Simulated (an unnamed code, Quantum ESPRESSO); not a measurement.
# Ag3TeBr (invented, antiperovskite type): band edges in two programs

How far can the band-edge numbers of Ag3TeBr (invented, antiperovskite type) be trusted? Compute them twice, with different programs.

Method: DFT PBE, scalar-relativistic, plane waves, SSSP efficiency pseudopotentials, in the first sound run; inputs show where later runs differ, in Quantum ESPRESSO 7.5 and the unnamed code.

## Step 1: The structure

Symmetry: Pm-3m, No. 221, cubic system. Conventional cell: a = 5.370 Å, b = 5.370 Å, c = 5.370 Å, α = 90.00°, β = 90.00°, γ = 90.00°. Nearest to Br lie 12 Ag at 3.80 Å. Nearest to Te lie 6 Ag at 2.68 Å. Nearest to Ag lie 2 Te at 2.68 Å. Farther neighbours and most contacts between anions are not listed.

## Step 2: Ground state, Quantum ESPRESSO

The self-consistent density of the unstrained cell, on which its band runs build.

scf.in

```
&CONTROL
  calculation = 'scf'
  prefix      = 'x'
  outdir      = './tmp'
  pseudo_dir  = './pseudo'
  tprnfor     = .true.
  tstress     = .true.
/
&SYSTEM
  ibrav       = 0
  nat         = 5
  ntyp        = 3
  ecutwfc     = 45.0
  ecutrho     = 360.0
  occupations = 'smearing'
  smearing    = 'mv'
  degauss     = 0.02
/
&ELECTRONS
  conv_thr         = 1.0d-12
  mixing_beta      = 0.7
  electron_maxstep = 100
/
ATOMIC_SPECIES
 Br     79.9040  Br.upf
 Te    127.6000  Te.upf
 Ag    107.8682  Ag.upf
CELL_PARAMETERS angstrom
     5.369742686    0.000000000    0.000000000
     0.000000000    5.369742686    0.000000000
     0.000000000    0.000000000    5.369742686
ATOMIC_POSITIONS crystal
 Br     0.000000000   0.000000000   0.000000000
 Te     0.500000000   0.500000000   0.500000000
 Ag     0.500000000   0.500000000   0.000000000
 Ag     0.500000000   0.000000000   0.500000000
 Ag     0.000000000   0.500000000   0.500000000
K_POINTS automatic
 6 6 6 0 0 0
```

The run is started by

```
$ OMP_NUM_THREADS=1 mpirun -n 4 pw.x -nk 4 -in scf.in > scf.out
```

Output:

```text
Program PWSCF v.7.5

     This program is part of the open-source Quantum ESPRESSO suite
     for quantum simulation of materials; please cite
         "P. Giannozzi et al., J. Phys.:Condens. Matter 21 395502 (2009);
         "P. Giannozzi et al., J. Phys.:Condens. Matter 29 465901 (2017);
         "P. Giannozzi et al., J. Chem. Phys. 152 154105 (2020);
     in publications or presentations arising from this work. More details at

     Message from routine setup:
     using ibrav=0 with symmetry is DISCOURAGED, use correct ibrav instead

     G-vector sticks info
     --------------------
     sticks:   dense  smooth     PW     G-vecs:    dense   smooth      PW
     Sum        2957    1481    429               120473    42691    6667

     Using Slab Decomposition

     bravais-lattice index     =            0
     lattice parameter (alat)  =      10.1473  a.u.
     unit-cell volume          =    1044.8574 (a.u.)^3
     number of atoms/cell      =            5
     number of atomic types    =            3
     number of electrons       =        70.00
     number of Kohn-Sham states=           42
     kinetic-energy cutoff     =      45.0000  Ry
     charge density cutoff     =     360.0000  Ry
     scf convergence threshold =      1.0E-12
     mixing beta               =       0.7000
     number of iterations used =            8  plain     mixing
     Exchange-correlation= PBE
                           (   1   4   3   4   0   0   0)

     celldm(1)=  10.147343  celldm(2)=   0.000000  celldm(3)=   0.000000
     celldm(4)=   0.000000  celldm(5)=   0.000000  celldm(6)=   0.000000

     crystal axes: (cart. coord. in units of alat)
               a(1) = (   1.000000   0.000000   0.000000 )
               a(2) = (   0.000000   1.000000   0.000000 )
               a(3) = (   0.000000   0.000000   1.000000 )

     reciprocal axes: (cart. coord. in units 2 pi/alat)
               b(1) = (  1.000000  0.000000  0.000000 )
               b(2) = (  0.000000  1.000000  0.000000 )
               b(3) = (  0.000000  0.000000  1.000000 )

     PseudoPot. # 1 for Br read from file:
     ./pseudo/Br.upf
     Pseudo is Ultrasoft + core correction, Zval =  7.0
     Using radial grid of  879 points,  6 beta functions with:
                l(1) =   0
                l(2) =   0
                l(3) =   1
                l(4) =   1
                l(5) =   2
                l(6) =   2
     Q(r) pseudized with  8 coefficients,  rinner =    1.100   1.100   1.100
                                                       1.100   1.100

     PseudoPot. # 2 for Te read from file:
     ./pseudo/Te.upf
     Pseudo is Ultrasoft + core correction, Zval =  6.0
     Using radial grid of  891 points,  5 beta functions with:
                l(1) =   0
                l(2) =   0
                l(3) =   1
                l(4) =   1
                l(5) =   2
     Q(r) pseudized with  6 coefficients,  rinner =    1.800   1.800   1.800
                                                       1.800   1.800

     PseudoPot. # 3 for Ag read from file:
     ./pseudo/Ag.upf
     Pseudo is Norm-conserving, Zval = 19.0
     Using radial grid of 1398 points,  6 beta functions with:
                l(1) =   0
                l(2) =   0
                l(3) =   1
                l(4) =   1
                l(5) =   2
                l(6) =   2

     atomic species   valence    mass     pseudopotential
     Br                7.00    79.90400     Br( 1.00)
     Te                6.00   127.60000     Te( 1.00)
     Ag               19.00   107.86820     Ag( 1.00)

     48 Sym. Ops., with inversion, found

   Cartesian axes

     site n.     atom                  positions (alat units)
         1        Br     tau(   1) = (   0.0000000   0.0000000   0.0000000  )
         2        Te     tau(   2) = (   0.5000000   0.5000000   0.5000000  )
         3        Ag     tau(   3) = (   0.5000000   0.5000000   0.0000000  )
         4        Ag     tau(   4) = (   0.5000000   0.0000000   0.5000000  )
         5        Ag     tau(   5) = (   0.0000000   0.5000000   0.5000000  )

     number of k points=    20  Marzari-Vanderbilt smearing, width (Ry)=  0.0200
                       cart. coord. in units 2pi/alat
        k(    1) = (   0.0000000   0.0000000   0.0000000), wk =   0.0092593
        k(    2) = (   0.0000000   0.0000000   0.1666667), wk =   0.0555556
        k(    3) = (   0.0000000   0.0000000   0.3333333), wk =   0.0555556
        k(    4) = (   0.0000000   0.0000000  -0.5000000), wk =   0.0277778
        k(    5) = (   0.0000000   0.1666667   0.1666667), wk =   0.1111111
        k(    6) = (   0.0000000   0.1666667   0.3333333), wk =   0.2222222
        k(    7) = (   0.0000000   0.1666667  -0.5000000), wk =   0.1111111
        k(    8) = (   0.0000000   0.3333333   0.3333333), wk =   0.1111111
        k(    9) = (   0.0000000   0.3333333  -0.5000000), wk =   0.1111111
        k(   10) = (   0.0000000  -0.5000000  -0.5000000), wk =   0.0277778
        k(   11) = (   0.1666667   0.1666667   0.1666667), wk =   0.0740741
        k(   12) = (   0.1666667   0.1666667   0.3333333), wk =   0.2222222
        k(   13) = (   0.1666667   0.1666667  -0.5000000), wk =   0.1111111
        k(   14) = (   0.1666667   0.3333333   0.3333333), wk =   0.2222222
        k(   15) = (   0.1666667   0.3333333  -0.5000000), wk =   0.2222222
        k(   16) = (   0.1666667  -0.5000000  -0.5000000), wk =   0.0555556
        k(   17) = (   0.3333333   0.3333333   0.3333333), wk =   0.0740741
        k(   18) = (   0.3333333   0.3333333  -0.5000000), wk =   0.1111111
        k(   19) = (   0.3333333  -0.5000000  -0.5000000), wk =   0.0555556
        k(   20) = (  -0.5000000  -0.5000000  -0.5000000), wk =   0.0092593

     Dense  grid:   120473 G-vectors     FFT dimensions: (  64,  64,  64)

     Smooth grid:    42691 G-vectors     FFT dimensions: (  45,  45,  45)

     Initial potential from superposition of free atoms

     starting charge      69.9989, renormalised to      70.0000
     Starting wfcs are   38 randomized atomic wfcs +    4 random wfcs

     per-process dynamical memory:    91.2 Mb

     Self-consistent Calculation

     iteration #  1     ecut=    45.00 Ry     beta= 0.70
     Davidson diagonalization with overlap
     ethr =  1.00E-02,  avg # of iterations =  4.3

     Threshold (ethr) on eigenvalues was too large:
     Diagonalizing with lowered threshold

     Davidson diagonalization with overlap
     ethr =  5.42E-04,  avg # of iterations =  1.1

     total energy              =    -935.16404712 Ry
     estimated scf accuracy    <       0.36726306 Ry

[...]
Davidson diagonalization with overlap
     ethr =  1.56E-06,  avg # of iterations =  2.5

     WARNING: integrated charge=    70.00016354, expected=    70.00000000

     total energy              =    -935.31030897 Ry
     estimated scf accuracy    <       0.00008514 Ry

     iteration #  6     ecut=    45.00 Ry     beta= 0.70
     Davidson diagonalization with overlap
     ethr =  1.22E-07,  avg # of iterations =  2.0

     WARNING: integrated charge=    70.00010357, expected=    70.00000000

     total energy              =    -935.31031893 Ry
     estimated scf accuracy    <       0.00000788 Ry

     iteration #  7     ecut=    45.00 Ry     beta= 0.70
     Davidson diagonalization with overlap
     ethr =  1.13E-08,  avg # of iterations =  2.5

     WARNING: integrated charge=    70.00010304, expected=    70.00000000

     total energy              =    -935.31032258 Ry
     estimated scf accuracy    <       0.00000235 Ry

     iteration #  8     ecut=    45.00 Ry     beta= 0.70
     Davidson diagonalization with overlap
     ethr =  3.35E-09,  avg # of iterations =  2.0

     WARNING: integrated charge=    70.00010222, expected=    70.00000000

     total energy              =    -935.31032317 Ry
     estimated scf accuracy    <       0.00000001 Ry

     iteration #  9     ecut=    45.00 Ry     beta= 0.70
     Davidson diagonalization with overlap
     ethr =  1.60E-11,  avg # of iterations =  5.0

     WARNING: integrated charge=    70.00010244, expected=    70.00000000

     total energy              =    -935.31032322 Ry
     estimated scf accuracy    <       0.00000003 Ry

     iteration # 10     ecut=    45.00 Ry     beta= 0.70
     Davidson diagonalization with overlap
     ethr =  1.60E-11,  avg # of iterations =  2.0

     WARNING: integrated charge=    70.00010251, expected=    70.00000000

     total energy              =    -935.31032322 Ry
     estimated scf accuracy    <          1.1E-11 Ry

     iteration # 11     ecut=    45.00 Ry     beta= 0.70
     Davidson diagonalization with overlap
     ethr =  1.00E-13,  avg # of iterations =  3.5

     WARNING: integrated charge=    70.00010251, expected=    70.00000000

     total energy              =    -935.31032321 Ry
     estimated scf accuracy    <          1.5E-11 Ry

     iteration # 12     ecut=    45.00 Ry     beta= 0.70
     Davidson diagonalization with overlap
     ethr =  1.00E-13,  avg # of iterations =  1.6

     End of self-consistent calculation

          k = 0.0000 0.0000 0.0000 (  5377 PWs)   bands (ev):

   -84.9933 -84.9931 -84.9931 -48.5997 -48.5997 -48.5997 -48.3876 -48.3876
   -48.3876 -48.3873 -48.3873 -48.3873  -6.8614  -5.7162   2.1837   2.1837
     2.1837   2.3609   2.3609   2.7421   2.7421   2.9619   2.9619   2.9619
     2.9759   2.9759   2.9759   3.0637   3.1716   3.3322   3.3322   3.3322
     5.1555   5.1555   5.1555   7.0518   7.7268   7.7268  13.2709  13.2850
    13.2851  13.2851

          k = 0.0000 0.0000 0.1667 (  5338 PWs)   bands (ev):

   -84.9933 -84.9931 -84.9931 -48.5997 -48.5997 -48.5996 -48.3876 -48.3876
   -48.3876 -48.3874 -48.3874 -48.3873  -6.8553  -5.6695   1.8096   2.1602
     2.1602   2.1892   2.3620   2.7305   2.7305   2.7352   2.7708   2.9232
     2.9605   2.9605   2.9621   2.9705   3.1509   3.6668   3.6668   3.6735
     4.9939   5.1700   5.1700   7.5114   7.7802   8.2861  12.4752  12.5664
    12.5664  12.9211

          k = 0.0000 0.0000 0.3333 (  5306 PWs)   bands (ev):

   -84.9933 -84.9932 -84.9931 -48.5997 -48.5997 -48.5995 -48.3876 -48.3876
   -48.3876 -48.3874 -48.3874 -48.3874  -6.8434  -5.5698   1.0454   2.0984
     2.0984   2.2004   2.3645   2.5384   2.5384   2.6891   2.8423   2.8952
     2.9326   2.9326   2.9594   2.9622   3.0958   3.8768   4.1058   4.1058
     4.7995   5.1742   5.1742   7.9036   8.0209   9.9515  11.5602  11.8634
    11.8634  12.4144

          k = 0.0000 0.0000-0.5000 (  5358 PWs)   bands (ev):

   -84.9933 -84.9932 -84.9931 -48.5997 -48.5997 -48.5995 -48.3877 -48.3875
[...]
11.6150  12.3511

          k = 0.0000 0.1667 0.1667 (  5307 PWs)   bands (ev):

[...]
12.2698  12.6195

          k = 0.0000 0.1667 0.3333 (  5313 PWs)   bands (ev):

[...]
11.8757  12.0951

          k = 0.0000 0.1667-0.5000 (  5324 PWs)   bands (ev):

[...]
11.8687  12.3429

          k = 0.0000 0.3333 0.3333 (  5315 PWs)   bands (ev):

[...]
11.4302  12.0514

          k = 0.0000 0.3333-0.5000 (  5340 PWs)   bands (ev):

[...]
11.9588  12.6201

          k = 0.0000-0.5000-0.5000 (  5280 PWs)   bands (ev):

[...]
12.2793  13.1368

          k = 0.1667 0.1667 0.1667 (  5305 PWs)   bands (ev):

[...]
11.3418  13.4836

          k = 0.1667 0.1667 0.3333 (  5313 PWs)   bands (ev):

[...]
11.2818  13.1206

          k = 0.1667 0.1667-0.5000 (  5308 PWs)   bands (ev):

[...]
11.9452  13.0720

          k = 0.1667 0.3333 0.3333 (  5339 PWs)   bands (ev):

[...]
10.6918  13.1935

          k = 0.1667 0.3333-0.5000 (  5318 PWs)   bands (ev):

[...]
12.1282  13.3026

          k = 0.1667-0.5000-0.5000 (  5352 PWs)   bands (ev):

[...]
12.2944  13.2464

          k = 0.3333 0.3333 0.3333 (  5346 PWs)   bands (ev):

[...]
10.3810  14.4272

          k = 0.3333 0.3333-0.5000 (  5314 PWs)   bands (ev):

[...]
12.1935  13.3432

          k = 0.3333-0.5000-0.5000 (  5348 PWs)   bands (ev):

[...]
0.7393   2.5507   2.5507   2.5828   2.5966   2.5966   2.6268   2.7748
     3.0150   3.0382   3.0382   3.0499   3.0510   4.2221   4.2221   4.7117
     4.8916   5.2695   5.2695   9.3945   9.9270   9.9270  10.2356  12.2482
    12.2482  13.2513

          k =-0.5000-0.5000-0.5000 (  5400 PWs)   bands (ev):

   -84.9932 -84.9932 -84.9932 -48.6029 -48.5977 -48.5977 -48.3886 -48.3886
   -48.3886 -48.3863 -48.3863 -48.3863  -6.8218  -5.0153   0.4493   0.4493
     0.4493   2.5596   2.5596   2.5596   2.6046   2.6046   2.6046   2.7887
     3.0484   3.0484   3.0756   3.0756   3.0756   4.5369   4.5369   4.5369
     4.9066   4.9066   4.9066   9.7586   9.7586   9.7586  12.2187  12.2187
    12.2187  13.2538

     the Fermi energy is     6.6716 ev

     WARNING: integrated charge=    70.00010251, expected=    70.00000000

!    total energy              =    -935.31032322 Ry
     estimated scf accuracy    <          2.1E-13 Ry
     smearing contrib. (-TS)   =       0.00000146 Ry
     internal energy E=F+TS    =    -935.31032467 Ry

     The total energy is F=E-TS. E is the sum of the following terms:
     one-electron contribution =    -632.56230060 Ry
     hartree contribution      =     328.95100581 Ry
     xc contribution           =    -121.85743144 Ry
     ewald contribution        =    -509.84159845 Ry

     convergence has been achieved in  12 iterations

     Forces acting on atoms (cartesian axes, Ry/au):

     atom    1 type  1   force =     0.00000000    0.00000000    0.00000000
     atom    2 type  2   force =     0.00000000    0.00000000    0.00000000
     atom    3 type  3   force =     0.00000000    0.00000000    0.00000000
     atom    4 type  3   force =     0.00000000    0.00000000    0.00000000
     atom    5 type  3   force =     0.00000000    0.00000000    0.00000000

     Total force =     0.000000     Total SCF correction =     0.000000

     Computing stress (Cartesian axis) and pressure

          total   stress  (Ry/bohr**3)                   (kbar)     P=       -5.88
  -0.00003999   0.00000000   0.00000000           -5.88        0.00        0.00
   0.00000000  -0.00003999   0.00000000            0.00       -5.88        0.00
   0.00000000   0.00000000  -0.00003999            0.00        0.00       -5.88

     Writing all to output data dir ./tmp/x.save/ :
     XML data file, charge density, pseudopotentials, collected wavefunctions

   JOB DONE.
```

Run time: 55 s. Hardware: 4 MPI ranks of Intel Xeon Platinum 8488C (Sapphire Rapids), shared host; peak memory 0.21 GiB.

This step gave:

```
free energy                  : -12725.5452 eV
energy per atom              : -2545.1090 eV
volume per atom              : 30.97 Å³
pressure                     : -0.588 GPa
gap on the ground-state mesh : 1.271 eV
```

At this level the gap is 1.27 eV on the k-mesh of the self-consistent run, which can miss the band edges.

[end of part 1 of 4]

[Launcher and loader lines and one remark on files are left out of these logs.]

[Logs are printed without paths, hosts, clocks, repeated set-up lines and the standing remarks that a program may print on its own settings, such as how far it seeks lower states.]

[Hosts, paths, dates, database ids (printed as entryN), source tags and the programs' standing remarks are cut or masked in the printed files.]
